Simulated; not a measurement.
# Si on Nb(110): change of the work function

Aim: the work function of Nb(110) at several coverages of Si (hollow site), and the dipole that each adsorbate carries.

Program: an electronic-structure code. Level of theory: plane-wave DFT, PBE, built-in PAW. Results are calculated unless marked as measured.

### Step 1. The structure

The cell holds 4 atoms: 4 Nb. Its edges and angles: a = 2.858 Å, b = 2.858 Å, c = 25.000 Å, α = 90.0°, β = 90.0°, γ = 70.5°. Vacuum lies along c.

### Step 2. The clean slab

The bare slab comes first, as the zero from which every change is counted. The two lowest layers are held at bulk places and the upper ones relax. The dipole correction removes the false field that a one-sided slab makes across the periodic vacuum, so each face gets a flat vacuum level of its own.

input.yaml reads:

```yaml
crystal:
  lattice:
    - [2.3334523779, -1.65, 0.0]
    - [2.3334523779, 1.65, 0.0]
    - [0.0, 0.0, 25.0003571337]
  atoms:
    - { symbol: Nb, position: [0.0, 0.0, 0.3599948573] }
    - { symbol: Nb, position: [0.5, 0.5, 0.4533316191] }
    - { symbol: Nb, position: [0.0, 0.0, 0.5466683809] }
    - { symbol: Nb, position: [0.5, 0.5, 0.6400051427] }
kpoints:
  mp_grid: { grid: [11, 11, 1] }
hamiltonian:
  xc: pbe
scf:
  occupations: { method: fermi_dirac, width: 0.1 }
  convergence: { dr2_threshold: 1.0e-08 }
efield:
  axis: 3
  dipole_correction: true
  ramp_position: 0.97
  ramp_width: 0.06
relax:
  f_tol: 0.02
  max_steps: 60
  constraints: [{ sites: [0, 1] }]
output:
  write_potential: true
  write_density: true
  volumetric_format: npy
```

Run with:

```
$ dft run input.yaml --threads 4 --pin off --max-ram 12288MiB --backend cpu --events-out ev --progress --plain --runs-dir out
```

Numbers of over 12 decimals in the logs are rounded to 6 here.

What it wrote:

```text
Engine: dft, aarch64-unknown-linux-gnu
Pseudopotentials: kind: paw
Pseudopotential: Nb, paw, valence charge 13, recommended cutoff 420 eV (normal), Nb.paw
Functional definition: PBE
  parameter kappa = 0.804
  parameter beta = 0.066725
  exchange = pbe_x(kappa = kappa, mu = beta*pi^2/3)
  correlation = pbe_c(beta = beta)
Crystal: 4 atoms, lattice volume = 192.513 Å³
Basis set: ecut = 420 eV, 3769 PW (Γ), exchange–correlation on 40×40×360 points (8 copies of the dense FFT grid, shifted against one another)
Bands: 32, of which v1, the nominal top of the filled ones, is band 26 counted from 1 (25 counted from 0)
Symmetry: 4 space group operations
k-points: 36 of 121
Non-local potential: Nb, projectors of the file, l = 0: 3, l = 1: 2, l = 2: 2, l = 3: 1
PAW form: soft (Blöchl's): semilocal exchange-correlation on the pseudo side does not see the compensation charge
PAW one-centre angular grid: Nb, 590 points (default); XC on 64 Gauss nodes
Initial density: superposition of atomic densities (neutral atoms: chi_scale 0, normalization atom), corrected by the library's trained network
Initial wavefunctions: pseudopotential atomic-orbital guess
Functional: x = pbe(κ = 0.804, μ = 0.219515), c = pbe(β = 0.066725)
SCF iter   1: F=—  HF=-18207.305122 eV  |F-HF|=—  |Δ(HF+E_count)|=         —  Δρ=9.53e-3  dr2=3.20e0  ethr=1.77e-3  p=0.000 e·Å  D=2.85e-14 V/Å  ΔV_dip=-0.00 eV  dr2_dipole=2.46e-7  V_vac-E_F(+/−)=4.88/4.88 eV  ⟨swp⟩=7.8  Hψ=5511  notcnv=0
efield: sawtooth ramp at fractional position 0.9700 (set: `efield.ramp_position`, or a place that a band, a saddle search or an elastic batch's reference lends), width 0.0600; the density the first Hamiltonian is built on has a dipole p = 0.000 e·Å; the dipole correction subtracts the counter field D = 2.85e-14 V/Å, which shifts the + side's vacuum level by -0.00 eV against the − side's; the planar-averaged density in the ramp window peaks in size at 3.8e-6 e/Å³
preconditioner: auto → LDOS  [metal: Δε(μ)=0.027 eV  Ē_g=3.353 eV  σ=0.100 eV  W_gap=0.07  n_scr=16 (ndim 8)  ℏωp=12.0 eV  f_vac=0.550  D(μ)=5.55/eV (n_scr^D=18)  β→1.0]
SCF iter   2: F=—  HF=-18207.205434 eV  |F-HF|=—  |Δ(HF+E_count)|=   9.97e-2  Δρ=2.37e-3  dr2=4.31e-2  ethr=1.77e-3  p=0.000 e·Å  D=4.34e-5 V/Å  ΔV_dip=-0.00 eV  dr2_dipole=4.29e-7  V_vac-E_F(+/−)=4.52/4.53 eV  ⟨swp⟩=1.9  Hψ=1509  notcnv=0
SCF iter   3: F=—  HF=-18207.205953 eV  |F-HF|=—  |Δ(HF+E_count)|=   5.19e-4  Δρ=7.17e-4  dr2=6.64e-3  ethr=8.29e-5  p=0.000 e·Å  D=6.08e-6 V/Å  ΔV_dip=-0.00 eV  dr2_dipole=3.47e-9  V_vac-E_F(+/−)=4.55/4.55 eV  ⟨swp⟩=2.5  Hψ=1665  notcnv=0
SCF iter   4: F=—  HF=-18207.205756 eV  |F-HF|=—  |Δ(HF+E_count)|=   1.97e-4  Δρ=1.83e-4  dr2=1.15e-4  ethr=1.28e-5  p=0.000 e·Å  D=4.83e-6 V/Å  ΔV_dip=-0.00 eV  dr2_dipole=7.22e-11  V_vac-E_F(+/−)=4.53/4.53 eV  ⟨swp⟩=2.1  Hψ=1514  notcnv=0
SCF iter   5: F=—  HF=-18207.205759 eV  |F-HF|=—  |Δ(HF+E_count)|=   3.38e-6  Δρ=4.39e-5  dr2=4.87e-6  ethr=2.20e-7  p=0.000 e·Å  D=1.76e-6 V/Å  ΔV_dip=-0.00 eV  dr2_dipole=1.35e-10  V_vac-E_F(+/−)=4.53/4.53 eV  ⟨swp⟩=2.9  Hψ=2026  notcnv=0
SCF iter   6: F=—  HF=-18207.205616 eV  |F-HF|=—  |Δ(HF+E_count)|=   1.43e-4  Δρ=1.62e-5  dr2=5.65e-7  ethr=9.37e-9  p=0.000 e·Å  D=9.57e-7 V/Å  ΔV_dip=-0.00 eV  dr2_dipole=2.10e-15  V_vac-E_F(+/−)=4.53/4.53 eV  ⟨swp⟩=2.6  Hψ=2134  notcnv=0
SCF iter   7: F=—  HF=-18207.205616 eV  |F-HF|=—  |Δ(HF+E_count)|=   3.90e-7  Δρ=5.69e-6  dr2=1.97e-7  ethr=1.09e-9  p=0.000 e·Å  D=3.15e-7 V/Å  ΔV_dip=-0.00 eV  dr2_dipole=5.46e-12  V_vac-E_F(+/−)=4.53/4.53 eV  ⟨swp⟩=2.5  Hψ=2112  notcnv=0
SCF iter   8: F=-18207.205616 eV  HF=-18207.205616 eV  |F-HF|=1.47e-8  |Δ(HF+E_count)|=   3.00e-8  Δρ=1.50e-6  dr2=6.80e-9  ethr=1.92e-11  p=0.000 e·Å  D=1.64e-7 V/Å  ΔV_dip=-0.00 eV  dr2_dipole=3.64e-13  V_vac-E_F(+/−)=4.53/4.53 eV  ⟨swp⟩=8.8  Hψ=9073  notcnv=0
SCF 1 converged in 8 iterations: F = -18207.205616 eV  dr2 = 6.80e-9
  greatest PAW one-centre occupation: 0.998 electrons in one spin orbital (limit 2), on the Nb atom at site 1 (counted from 0), in its partial waves of l = 0
relax step   1: F+E_penalty+E_count = -18207.20561635 eV  Δ(F+E_penalty+E_count) = +0.000e0 eV  max|allowed force component| = 4.320e-1 eV/Å  Δτ_max = 0.0000 Å  (8 SCF iters, accepted)
Initial density: handed on by an earlier stage of this run
Initial wavefunctions: those handed on with the density
iter 1 solved again at ethr=1.01e-3 eV; its pass at ethr=3.10e-3 eV (dr2=5.26e-1 eV) is discarded
SCF iter   1: F=—  HF=-18207.243006 eV  |F-HF|=—  |Δ(HF+E_count)|=         —  Δρ=7.87e-3  dr2=6.10e-1  ethr=1.01e-3  p=0.000 e·Å  D=4.72e-7 V/Å  ΔV_dip=-0.00 eV  dr2_dipole=3.47e-2  V_vac-E_F(+/−)=4.55/4.55 eV  ⟨swp⟩=1.3  Hψ=4218  notcnv=0
efield: sawtooth ramp at fractional position 0.9700 (set: `efield.ramp_position`, or a place that a band, a saddle search or an elastic batch's reference lends), width 0.0600; the density the first Hamiltonian is built on has a dipole p = 0.000 e·Å; the dipole correction subtracts the counter field D = 4.72e-7 V/Å, which shifts the + side's vacuum level by -0.00 eV against the − side's; the planar-averaged density in the ramp window peaks in size at 1.8e-6 e/Å³
preconditioner: auto → LDOS  [metal: Δε(μ)=0.025 eV  Ē_g=3.380 eV  σ=0.100 eV  W_gap=0.06  n_scr=16 (ndim 8)  ℏωp=12.0 eV  f_vac=0.554  D(μ)=5.05/eV (n_scr^D=16)  β→1.0]
SCF iter   2: F=—  HF=-18207.211275 eV  |F-HF|=—  |Δ(HF+E_count)|=   3.17e-2  Δρ=3.77e-3  dr2=9.41e-2  ethr=1.01e-3  p=0.009 e·Å  D=8.23e-3 V/Å  ΔV_dip=-0.21 eV  dr2_dipole=4.48e-3  V_vac-E_F(+/−)=4.33/4.54 eV  ⟨swp⟩=2.9  Hψ=1780  notcnv=0
SCF iter   3: F=—  HF=-18207.203972 eV  |F-HF|=—  |Δ(HF+E_count)|=   7.30e-3  Δρ=1.72e-3  dr2=2.63e-2  ethr=1.81e-4  p=0.003 e·Å  D=3.26e-3 V/Å  ΔV_dip=-0.08 eV  dr2_dipole=1.81e-6  V_vac-E_F(+/−)=4.46/4.54 eV  ⟨swp⟩=3.1  Hψ=2260  notcnv=0
SCF iter   4: F=—  HF=-18207.200351 eV  |F-HF|=—  |Δ(HF+E_count)|=   3.62e-3  Δρ=4.64e-4  dr2=2.02e-3  ethr=5.06e-5  p=0.004 e·Å  D=4.06e-3 V/Å  ΔV_dip=-0.10 eV  dr2_dipole=2.57e-5  V_vac-E_F(+/−)=4.44/4.54 eV  ⟨swp⟩=2.1  Hψ=1587  notcnv=0
SCF iter   5: F=—  HF=-18207.200203 eV  |F-HF|=—  |Δ(HF+E_count)|=   1.48e-4  Δρ=9.45e-5  dr2=5.42e-5  ethr=3.88e-6  p=0.005 e·Å  D=4.40e-3 V/Å  ΔV_dip=-0.11 eV  dr2_dipole=9.87e-7  V_vac-E_F(+/−)=4.43/4.54 eV  ⟨swp⟩=2.1  Hψ=1535  notcnv=0
SCF iter   6: F=—  HF=-18207.200208 eV  |F-HF|=—  |Δ(HF+E_count)|=   4.76e-6  Δρ=2.58e-5  dr2=4.52e-6  ethr=1.04e-7  p=0.005 e·Å  D=4.34e-3 V/Å  ΔV_dip=-0.11 eV  dr2_dipole=1.53e-6  V_vac-E_F(+/−)=4.43/4.53 eV  ⟨swp⟩=2.5  Hψ=1783  notcnv=0
[...]
SCF iter   2: F=—  HF=-18207.226476 eV  |F-HF|=—  |Δ(HF+E_count)|=   1.02e-2  Δρ=1.83e-3  dr2=2.03e-2  ethr=3.38e-4  p=-0.000 e·Å  D=-1.77e-4 V/Å  ΔV_dip=0.00 eV  dr2_dipole=3.52e-3  V_vac-E_F(+/−)=4.53/4.53 eV  ⟨swp⟩=2.1  Hψ=1701  notcnv=0
SCF iter   3: F=—  HF=-18207.225716 eV  |F-HF|=—  |Δ(HF+E_count)|=   7.61e-4  Δρ=9.16e-4  dr2=7.50e-3  ethr=3.91e-5  p=0.003 e·Å  D=2.41e-3 V/Å  ΔV_dip=-0.06 eV  dr2_dipole=6.14e-5  V_vac-E_F(+/−)=4.47/4.53 eV  ⟨swp⟩=3.2  Hψ=2217  notcnv=0
SCF iter   4: F=—  HF=-18207.224713 eV  |F-HF|=—  |Δ(HF+E_count)|=   1.00e-3  Δρ=3.13e-4  dr2=8.81e-4  ethr=1.44e-5  p=0.002 e·Å  D=2.02e-3 V/Å  ΔV_dip=-0.05 eV  dr2_dipole=1.89e-5  V_vac-E_F(+/−)=4.48/4.53 eV  ⟨swp⟩=2.1  Hψ=1544  notcnv=0
SCF iter   5: F=—  HF=-18207.224610 eV  |F-HF|=—  |Δ(HF+E_count)|=   1.03e-4  Δρ=8.07e-5  dr2=5.57e-5  ethr=1.69e-6  p=0.002 e·Å  D=1.75e-3 V/Å  ΔV_dip=-0.04 eV  dr2_dipole=4.87e-7  V_vac-E_F(+/−)=4.49/4.53 eV  ⟨swp⟩=2.3  Hψ=1579  notcnv=0
SCF iter   6: F=—  HF=-18207.224605 eV  |F-HF|=—  |Δ(HF+E_count)|=   5.05e-6  Δρ=1.70e-5  dr2=2.18e-6  ethr=1.07e-7  p=0.002 e·Å  D=1.74e-3 V/Å  ΔV_dip=-0.04 eV  dr2_dipole=4.27e-7  V_vac-E_F(+/−)=4.49/4.53 eV  ⟨swp⟩=2.2  Hψ=1677  notcnv=0
SCF iter   7: F=—  HF=-18207.224457 eV  |F-HF|=—  |Δ(HF+E_count)|=   1.48e-4  Δρ=4.37e-6  dr2=4.10e-8  ethr=4.20e-9  p=0.002 e·Å  D=1.73e-3 V/Å  ΔV_dip=-0.04 eV  dr2_dipole=2.99e-10  V_vac-E_F(+/−)=4.49/4.53 eV  ⟨swp⟩=2.4  Hψ=1954  notcnv=0
SCF iter   8: F=-18207.224457 eV  HF=-18207.224457 eV  |F-HF|=9.67e-9  |Δ(HF+E_count)|=   6.01e-8  Δρ=1.29e-6  dr2=3.04e-9  ethr=1.92e-11  p=0.002 e·Å  D=1.73e-3 V/Å  ΔV_dip=-0.04 eV  dr2_dipole=2.71e-13  V_vac-E_F(+/−)=4.49/4.53 eV  ⟨swp⟩=10.1  Hψ=8454  notcnv=0
SCF 3 converged in 8 iterations: F = -18207.224457 eV  dr2 = 3.04e-9
relax step   3: F+E_penalty+E_count = -18207.22445713 eV  Δ(F+E_penalty+E_count) = -1.884e-2 eV  max|allowed force component| = 2.341e-2 eV/Å  Δτ_max = 0.0571 Å  (8 SCF iters, accepted)
SCF iter   1: F=—  HF=-18207.224866 eV  |F-HF|=—  |Δ(HF+E_count)|=         —  Δρ=6.46e-4  dr2=5.72e-3  ethr=7.82e-5  p=0.002 e·Å  D=1.73e-3 V/Å  ΔV_dip=-0.04 eV  dr2_dipole=5.83e-4  V_vac-E_F(+/−)=4.49/4.53 eV  ⟨swp⟩=1.8  Hψ=1871  notcnv=0
efield: sawtooth ramp at fractional position 0.9700 (set: `efield.ramp_position`, or a place that a band, a saddle search or an elastic batch's reference lends), width 0.0600; the density the first Hamiltonian is built on has a dipole p = 0.002 e·Å; the dipole correction subtracts the counter field D = 1.73e-3 V/Å, which shifts the + side's vacuum level by -0.04 eV against the − side's; the planar-averaged density in the ramp window peaks in size at 8.6e-7 e/Å³
preconditioner: auto → LDOS  [metal: Δε(μ)=0.006 eV  Ē_g=3.328 eV  σ=0.100 eV  W_gap=0.01  n_scr=16 (ndim 8)  ℏωp=12.0 eV  f_vac=0.551  D(μ)=5.25/eV (n_scr^D=16)  β→1.0]
SCF iter   2: F=—  HF=-18207.224661 eV  |F-HF|=—  |Δ(HF+E_count)|=   2.04e-4  Δρ=1.62e-4  dr2=1.58e-4  ethr=1.10e-5  p=0.002 e·Å  D=2.09e-3 V/Å  ΔV_dip=-0.05 eV  dr2_dipole=6.48e-6  V_vac-E_F(+/−)=4.48/4.53 eV  ⟨swp⟩=1.1  Hψ=1442  notcnv=0
SCF iter   3: F=—  HF=-18207.224663 eV  |F-HF|=—  |Δ(HF+E_count)|=   2.13e-6  Δρ=8.67e-5  dr2=6.37e-5  ethr=3.05e-7  p=0.002 e·Å  D=1.85e-3 V/Å  ΔV_dip=-0.05 eV  dr2_dipole=6.18e-6  V_vac-E_F(+/−)=4.49/4.53 eV  ⟨swp⟩=3.5  Hψ=2371  notcnv=0
SCF iter   4: F=—  HF=-18207.224662 eV  |F-HF|=—  |Δ(HF+E_count)|=   1.60e-6  Δρ=1.98e-5  dr2=1.95e-6  ethr=1.22e-7  p=0.002 e·Å  D=1.91e-3 V/Å  ΔV_dip=-0.05 eV  dr2_dipole=6.75e-8  V_vac-E_F(+/−)=4.48/4.53 eV  ⟨swp⟩=2.1  Hψ=1571  notcnv=0
SCF iter   5: F=—  HF=-18207.224507 eV  |F-HF|=—  |Δ(HF+E_count)|=   1.54e-4  Δρ=5.15e-6  dr2=1.68e-7  ethr=3.76e-9  p=0.002 e·Å  D=1.90e-3 V/Å  ΔV_dip=-0.05 eV  dr2_dipole=2.15e-8  V_vac-E_F(+/−)=4.48/4.53 eV  ⟨swp⟩=2.3  Hψ=1868  notcnv=0
SCF iter   6: F=—  HF=-18207.224508 eV  |F-HF|=—  |Δ(HF+E_count)|=   6.33e-8  Δρ=1.87e-6  dr2=1.27e-8  ethr=3.23e-10  p=0.002 e·Å  D=1.89e-3 V/Å  ΔV_dip=-0.05 eV  dr2_dipole=2.98e-11  V_vac-E_F(+/−)=4.48/4.53 eV  ⟨swp⟩=2.4  Hψ=1823  notcnv=0
SCF iter   7: F=-18207.224508 eV  HF=-18207.224508 eV  |F-HF|=1.76e-9  |Δ(HF+E_count)|=   1.13e-8  Δρ=6.47e-7  dr2=1.65e-9  ethr=1.92e-11  p=0.002 e·Å  D=1.89e-3 V/Å  ΔV_dip=-0.05 eV  dr2_dipole=2.65e-10  V_vac-E_F(+/−)=4.48/4.53 eV  ⟨swp⟩=9.9  Hψ=7952  notcnv=0
SCF 4 converged in 7 iterations: F = -18207.224508 eV  dr2 = 1.65e-9
relax step   4: F+E_penalty+E_count = -18207.22450756 eV  Δ(F+E_penalty+E_count) = -5.043e-5 eV  max|allowed force component| = 6.365e-3 eV/Å  Δτ_max = 0.0102 Å  (7 SCF iters, accepted)
NSCF: frozen V_eff on 36 k-points
the band table was solved once a step of the walk had ended and its energy, with any forces and stress, was formed, with the checks that follow a solve (5503 applications of the Hamiltonian). They found nothing against the state; the energy, forces and stress were not computed again (output.eigenvalues in the input reference)
WARN: The output density's exchange-correlation potential varies sharply where the density is thin. Do not read a vacuum level from v_tot or v_xc, or from such a field of the output density. On a cell that repeats whose density bears no net charge and no dipole along the vacuum's axis use v_es (v_loc + v_h of the components); under efield.dipole_correction with no amplitude use v_es + v_field, which holds any externa [...]
SCF converged after 7 iterations
Free energy (F): -18207.224508 eV
Harris-Foulkes:  -18207.224508 eV  (|F-HF|=1.76e-9)
Internal energy: -18207.049825 eV  (E = F + TS)
E sigma→0 (E₀):  -18207.137166 eV
Entropy (-TS):   -0.174683 eV (-43.671 meV/atom)
Fermi energy:    4.002784 eV
Dipole field:    D = 0.001864 V/Å  (p = 0.001984 e·Å, saw-weighted, corrected)
Work function:   Φ+ = 4.4851 eV   Φ− = 4.5317 eV
Levels:          The Fermi level and band energies are counted from a zero that moves with the ramp; work functions are not
--- Per-component energies (eV) ---
  E_band       = -991.022648
  E_kinetic    = 1575.243258
  E_local      = -56409.949928  (includes V_loc(G=0)·N_el)
  E_nonlocal   = 481.652767
  E_hartree    = 27320.616049
  E_xc         = -699.426025
  E_vxc        = -848.092034  (∫ρ·V_xc dr)
  E_paw        = -12294.015018  (= ΣΔE_a)
  E_vpaw       = -431.108752  (= ΣTr[D̂ρ^β])
  E_aug_tail   = 0.000027  (compensation charges beyond the density's cutoff)
  E_efield     = 0.000002  (sawtooth field / dipole correction)
  E_vefield    = 0.000924  (∫n·V_field dr)
  E_ewald      = 21818.829043
  E_smearing   = -0.174683  (= −TS)
  E_closure    = 0.000000  (closes the sum)
  Σ components = -18207.224508   (vs F -18207.224508, Δ=0.00e0)
--- Forces (eV/Å), atoms counted from 1 ---
  atom   1  Nb     0.00000000     0.00000000     0.37911268
  atom   2  Nb     0.00000000     0.00000000    -0.38987385
  atom   3  Nb     0.00000000     0.00000000     0.00439589
  atom   4  Nb     0.00000000     0.00000000     0.00636542
  max |Σ_I F_I| component: 1.37e-7 eV/Å
--- Band table (eV; the first three rows and the last of 36) ---
  k-point 0: bands = [... 22 lower, 3.4633, 3.5103, 3.6844, 4.0713, 4.1754, 4.6362, 4.6630, 5.7048, ... 2 higher]
  k-point 1: bands = [... 22 lower, 3.3794, 3.4679, 3.6416, 3.9903, 4.2794, 4.3705, 4.7471, 5.2229, ... 2 higher]
  k-point 2: bands = [... 22 lower, 3.1658, 3.3250, 3.5708, 3.6814, 3.8095, 4.3389, 4.9238, 5.1158, ... 2 higher]
  k-point 35: bands = [... 22 lower, 2.5917, 3.3361, 3.6353, 5.2136, 5.4972, 6.3287, 6.4209, 6.6436, ... 2 higher]
--- Relaxed structure (4 steps of the walk, 3 accepted, 0 SCFs on fresh bases) ---
  F+E_penalty+E_count = -18207.22450756 eV   max|allowed force component| = 6.365e-3 eV/Å
  atoms:
    - { symbol: Nb, position: [0.0, 0.0, 0.359995] }
    - { symbol: Nb, position: [0.5, 0.5, 0.4533316191] }
    - { symbol: Nb, position: [0.0, 0.0, 0.547843] }
    - { symbol: Nb, position: [0.5, 0.5, 0.637312] }
```

Wall time 16 s (4 threads of Arm Neoverse V2, shared host); peak memory 0.54 GiB.

Relaxation path:

```tsv
step	energy less that of the first step (eV)	largest force component (eV/Å)
1	0.0000	0.4320
2	0.0056	0.6145
3	-0.0188	0.0234
4	-0.0189	0.0064
```

Relaxation step 2 was tried and not accepted.

Forces are held to the 4 operations that the run works with; a distortion that breaks them can't arise in this run.

The atoms that moved most (Å):

```tsv
atom	dx	dy	dz	length
Nb4	0.000	0.000	-0.067	0.067
Nb3	0.000	0.000	0.029	0.029
```

Final coordinates:

```cif
data_structure
_symmetry_space_group_name_H-M 'P 1'
_symmetry_Int_Tables_number 1
_cell_length_a 2.8579
_cell_length_b 2.8579
_cell_length_c 25.0004
_cell_angle_alpha 90.000
_cell_angle_beta 90.000
_cell_angle_gamma 70.529
_cell_volume 192.51
loop_
_atom_site_label
_atom_site_type_symbol
_atom_site_fract_x
_atom_site_fract_y
_atom_site_fract_z
_atom_site_occupancy
Nb1 Nb 0.00000 0.00000 0.35999 1
Nb2 Nb 0.50000 0.50000 0.45333 1
Nb3 Nb 0.00000 0.00000 0.54784 1
Nb4 Nb 0.50000 0.50000 0.63731 1
```

This step gave:

```
energy at zero smearing        : -18207.1372 eV
work function, upper face      : 4.485 eV
work function, lower face      : 4.532 eV
dipole along the normal        : 0.001984 e·Å
step between the vacuum levels : -0.04661 eV
```

Running mean over 2.333 Å of the planar mean; the ramp of the sawtooth is left out. Table of electron's electrostatic potential energy less the Fermi level by z:

```tsv
z (Å)	electron's electrostatic potential energy less the Fermi level (eV)
3.5	4.53
4.0	4.53
4.5	4.53
5.0	4.51
5.5	4.47
6.0	4.34
6.5	3.95
7.0	2.79
7.5	-0.516
8.0	-5.86
8.5	-9.85
9.0	-11.0
9.5	-11.0
10.0	-10.9
10.5	-10.9
11.0	-10.9
11.5	-10.9
12.0	-10.8
12.5	-10.6
13.0	-10.7
13.5	-10.9
14.0	-11.2
14.5	-11.8
15.0	-11.9
15.5	-11.5
16.0	-11.1
16.5	-9.53
17.0	-5.17
17.5	0.0613
18.0	2.99
18.5	3.99
19.0	4.32
19.5	4.43
20.0	4.47
20.5	4.48
21.0	4.48
21.5	4.48
```

The relaxation took 4 steps and lowered the energy by 0.019 eV; the largest force on the free atoms ends at 0.0064 eV/Å.

The work function of the upper face is 4.49 eV.

[end of part 1 of 5]

[Logs are printed without paths, hosts, clocks, repeated set-up lines and the standing remarks that a program may print on its own settings, such as how far it seeks lower states.]

[Hosts, paths, dates, database ids (printed as entryN), source tags and the programs' standing remarks are cut or masked in the printed files.]

[Maps of the electrostatic potential energy from the program leave out the sawtooth potential of an applied field or a dipole correction, so their vacuum need not be flat; planar profiles and work functions include it.]
